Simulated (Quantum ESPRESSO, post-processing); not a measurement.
# NbN(001), 4 layers against a metal electrode, stepped through the charge of the slab, part 4 of 4

Aim: how the results for NbN(001), 4 layers against a metal electrode change with the charge of the slab.

Quantum ESPRESSO 7.5; plane-wave DFT, PBE, GBRV ultrasoft pseudopotentials.

So far. Step 6 (SCF with pw.x, -1.5 ×10¹³ e/cm²): Inside the slab this potential holds the local part of the pseudopotentials, which can be repulsive at the nuclei; only its value in the vacuum has a meaning of its own.

### Step 7. Ground state, -3 ×10¹³ e/cm²

m0.esm.in

```
&control
  prefix = 'm0.esm'
  outdir = './out'
  pseudo_dir = './pseudo'
  calculation = 'scf'
  tprnfor = .true.
/
&system
  ibrav = 0
  nat = 8
  ntyp = 2
  ecutwfc = 40
  ecutrho = 200
  occupations = 'smearing'
  smearing = 'mv'
  degauss = 0.02
  assume_isolated = 'esm'
  esm_bc = 'bc3'
  tot_charge = -0.0293
/
&electrons
  conv_thr = 1e-08
  mixing_beta = 0.25
  electron_maxstep = 160
  mixing_mode = 'local-TF'
  mixing_ndim = 12
  startingpot = 'file'
/
ATOMIC_SPECIES
  Nb  92.9064  nb_pbe_v1.uspp.F.UPF
  N   14.0070  n_pbe_v1.2.uspp.F.UPF
CELL_PARAMETERS angstrom
  3.12287028000000 0.00000000000000 0.00000000000000
  0.00000000000000 3.12287028000000 0.00000000000000
  0.00000000000000 0.00000000000000 21.64719315848416
ATOMIC_POSITIONS crystal
  Nb  0.000000000000 0.000000000000 -0.077809899350
  N   0.500000000000 0.500000000000 -0.092254614650
  Nb  0.500000000000 0.500000000000 0.012883042750
  N   0.000000000000 0.000000000000 0.020047899350
  Nb  0.000000000000 0.000000000000 0.125703053750
  N   0.500000000000 0.500000000000 0.118538197150
  Nb  0.500000000000 0.500000000000 0.216395995850
  N   0.000000000000 0.000000000000 0.230840711150
K_POINTS automatic
  10 10 1 0 0 0
```

The run is started by

```console
cp -r out/m1.esm.save out/m0.esm.save
OMP_NUM_THREADS=1 mpirun -n 4 pw.x -nk 4 -in m0.esm.in > m0.esm.out
```

What it wrote:

```text
[banner, memory and clock lines left out]
Program PWSCF v.7.5 starts
[...]
Message from routine setup:
[...]
number of electrons       =        72.03
     number of Kohn-Sham states=           43
     kinetic-energy cutoff     =      40.0000  Ry
     charge density cutoff     =     200.0000  Ry
[...]
number of k points=    21  Marzari-Vanderbilt smearing, width (Ry)=  0.0200
[...]
Dense  grid:    68089 G-vectors     FFT dimensions: (  27,  27, 192)
[...]
The initial density is read from file :
[...]
negative rho (up, down):  3.333E-03 0.000E+00
     Starting wfcs are   68 randomized atomic wfcs
[...]
negative rho (up, down):  4.423E-03 0.000E+00
[...]
estimated scf accuracy    <       0.81329944 Ry
[...]
negative rho (up, down):  6.194E-03 0.000E+00
[...]
estimated scf accuracy    <       0.25208626 Ry
[...]
negative rho (up, down):  6.306E-03 0.000E+00
[...]
estimated scf accuracy    <       0.00564325 Ry
[...]
negative rho (up, down):  5.766E-03 0.000E+00
[...]
estimated scf accuracy    <       0.00713193 Ry
[...]
negative rho (up, down):  5.875E-03 0.000E+00
[...]
estimated scf accuracy    <       0.00740392 Ry
[...]
negative rho (up, down):  1.056E-02 0.000E+00
[...]
estimated scf accuracy    <       0.00576496 Ry
[...]
negative rho (up, down):  7.421E-03 0.000E+00
[...]
estimated scf accuracy    <       0.25385273 Ry
[...]
negative rho (up, down):  5.544E-03 0.000E+00
[...]
estimated scf accuracy    <       0.07589974 Ry
[...]
negative rho (up, down):  5.547E-03 0.000E+00
[...]
estimated scf accuracy    <       0.00349554 Ry
[...]
negative rho (up, down):  5.174E-03 0.000E+00
[...]
estimated scf accuracy    <       0.00382998 Ry
[...]
negative rho (up, down):  4.818E-03 0.000E+00
[...]
estimated scf accuracy    <       0.00302275 Ry
[...]
negative rho (up, down):  4.768E-03 0.000E+00
[...]
estimated scf accuracy    <       0.00288168 Ry
[...]
negative rho (up, down):  3.005E-03 0.000E+00
[...]
estimated scf accuracy    <       0.00000023 Ry
[...]
negative rho (up, down):  2.979E-03 0.000E+00
[...]
estimated scf accuracy    <       0.00000013 Ry
[...]
negative rho (up, down):  2.980E-03 0.000E+00
[...]
estimated scf accuracy    <       0.00000012 Ry
[...]
negative rho (up, down):  2.979E-03 0.000E+00
[...]
estimated scf accuracy    <       0.00000018 Ry
[...]
negative rho (up, down):  2.978E-03 0.000E+00
[...]
estimated scf accuracy    <       0.00000016 Ry
[...]
negative rho (up, down):  2.977E-03 0.000E+00
[...]
estimated scf accuracy    <       0.00000006 Ry
[...]
negative rho (up, down):  2.984E-03 0.000E+00
[...]
estimated scf accuracy    <       0.00000002 Ry
[...]
negative rho (up, down):  2.987E-03 0.000E+00
[...]
estimated scf accuracy    <       0.00000005 Ry
[...]
negative rho (up, down):  2.989E-03 0.000E+00
[...]
estimated scf accuracy    <       0.00000002 Ry
[...]
negative rho (up, down):  2.988E-03 0.000E+00
[...]
the Fermi energy is    -1.0038 ev
!    total energy              =    -552.80227253 Ry
     estimated scf accuracy    <          6.5E-09 Ry
     smearing contrib. (-TS)   =       0.00054359 Ry
     internal energy E=F+TS    =    -552.80281612 Ry
[...]
one-electron contribution =  -55777.32479266 Ry
     hartree contribution      =   27882.12979360 Ry
     xc contribution           =     -95.31053483 Ry
     ewald contribution        =   27437.70271777 Ry
     convergence has been achieved in  69 iterations
     negative rho (up, down):  2.988E-03 0.000E+00
[...]
Total force =     0.003971     Total SCF correction =     0.000579
[...]
```

Elapsed: 2.9 min, on 4 MPI ranks of Intel Xeon Platinum 8488C (Sapphire Rapids), shared host; peak memory 0.61 GiB; 11 min of CPU time.

This step gave:

* Fermi energy: -1.004 eV
* vacuum line at the lower end of the cell, over the Fermi level: 3.229 eV
* slope of the potential above: -0.5400 eV/Å
* vacuum line at the upper end of the cell, over the Fermi level: 1.005 eV

Inside the slab this potential holds the local part of the pseudopotentials, which can be repulsive at the nuclei; only its value in the vacuum has a meaning of its own.

### Step 8. The series side by side

The series in one table:

```csv
the charge of the slab (positive: electrons removed),electrode's level over the Fermi level (eV),far face's level over the Fermi level (eV),field in the gap (eV/Å)
-3 ×10¹³ e/cm²,1.005,3.229,-0.54
-1.5 ×10¹³ e/cm²,2.054,3.211,-0.2706
0 ×10¹³ e/cm²,3.199,3.204,0.0005209
1 ×10¹³ e/cm²,3.991,3.196,0.1816
2 ×10¹³ e/cm²,4.8,3.19,0.3628
3 ×10¹³ e/cm²,5.623,3.189,0.5438
4.5 ×10¹³ e/cm²,6.876,3.179,0.8158
6 ×10¹³ e/cm²,8.147,3.177,1.088
7 ×10¹³ e/cm²,9.003,3.171,1.269
8 ×10¹³ e/cm²,9.866,3.172,1.45
```

### Step 9. Worked from the printed numbers

Last interval: C = Δσ/ΔV = 0.00100 e/Å² / 0.863 V × 1602 = 1.86 µF/cm².

### Step 10. Results

| Quantity | Value |
| --- | --- |
| mean capacitance at positive charge | 1.93 μF/cm² |
| effective gap ε₀/C | 4.59 Å |
| top atoms to electrode | 5.83 Å |

What this shows: The series holds 10 members; mean capacitance at positive charge: 1.93 μF/cm²; effective gap ε₀/C: 4.59 Å; top atoms to electrode: 5.83 Å (PBE, GBRV ultrasoft). Interval by interval C lies between 1.86 and 2.29 µF/cm². The far face's level moves by 0.06 eV over the series: the slab screens like a metal, and averaged over the positive charges the image plane lies 1.24 Å above the top atoms. Vacuum fills the gap; ions don't answer the charge; added electrons can spill towards the electrode at the most negative charges.

[Logs are printed without paths, hosts, clocks, repeated set-up lines and the standing remarks that a program may print on its own settings, such as how far it seeks lower states.]

[Hosts, paths, dates, database ids (printed as entryN), source tags and the programs' standing remarks are cut or masked in the printed files.]

[Maps of the electrostatic potential energy from the unnamed code leave out the sawtooth potential of an applied field or a dipole correction, so their vacuum need not be flat; planar profiles and work functions include it.]
